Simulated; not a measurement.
# Calculated records

**Simulated STM of Mo2CCl2 MXene, 2 layers, AB**

The cell holds 10 atoms: 4 Cl, 4 Mo and 2 C. Cell: a = 3.297 Å, b = 3.297 Å, c = 31.038 Å, α = 90.0°, β = 90.0°, γ = 120.0°. Vacuum lies along c.

- method: plane-wave DFT, LDA, built-in PAW; Tersoff-Hamann images (and 1 further level or step)
- program: unnamed code
- settings of one run: cutoff 420 eV, 24×24×1 k-mesh, Fermi-Dirac occupations, smearing width 0.05 eV, surface Mo2CCl2 MXene, 2 layers, AB, biases (-0.8, -2, -3, 0.8, 2, 3) V, heights (2.5, 4) Å
- cost: 4 runs, 10 min in all on 2 threads of AMD EPYC 7R43, shared host (the runs of this entry)
- notes: This run has no spin polarisation, although Mo can carry a moment. The program’s warnings: xc potential rough in thin density. The main runs have no spin polarisation; a magnetic state could lie lower and would change these results. Spin-orbit coupling is left out, which matters for the bands of elements this heavy. The MXene’s terminations sit over the metal atoms of its far layer; the site over carbon or nitrogen, which some compounds prefer, was not run.
- work function: 4.49 eV
- filled states, sample bias -0.8 V, setpoint the mean density at 2.5 Å: corrugation 0.20 Å, highest over Cl
- filled states, sample bias -0.8 V, setpoint the mean density at 4 Å: corrugation 0.043 Å, highest over Cl
- filled states, sample bias -2 V, setpoint the mean density at 2.5 Å: corrugation 0.27 Å, highest over Cl
- filled states, sample bias -2 V, setpoint the mean density at 4 Å: corrugation 0.064 Å, highest over Cl
- filled states, sample bias -3 V, setpoint the mean density at 2.5 Å: corrugation 0.32 Å, highest over Cl
- filled states, sample bias -3 V, setpoint the mean density at 4 Å: corrugation 0.081 Å, highest over Cl
- empty states, sample bias +0.8 V, setpoint the mean density at 2.5 Å: corrugation 0.17 Å, highest over Cl
- empty states, sample bias +0.8 V, setpoint the mean density at 4 Å: corrugation 0.030 Å, highest over Cl
- empty states, sample bias +2 V, setpoint the mean density at 2.5 Å: corrugation 0.17 Å, highest over Cl
- empty states, sample bias +2 V, setpoint the mean density at 4 Å: corrugation 0.052 Å, highest over Cl
- empty states, sample bias +3 V, setpoint the mean density at 2.5 Å: corrugation 0.29 Å, highest over Cl
- empty states, sample bias +3 V, setpoint the mean density at 4 Å: corrugation 0.12 Å, highest over Cl

The bright spots lie over Cl in the filled states and over Cl in the empty states, with corrugations from 0.030 to 0.32 Å. Between 3 and 5 Å the density falls as exp(−2κz) with κ from 1.03 to 1.34 Å⁻¹, so the current drops by a factor of 7.8 to 15 per ångström.

[Hosts, paths, dates, database ids (printed as entryN), source tags and the programs' standing remarks are cut or masked in the printed files.]
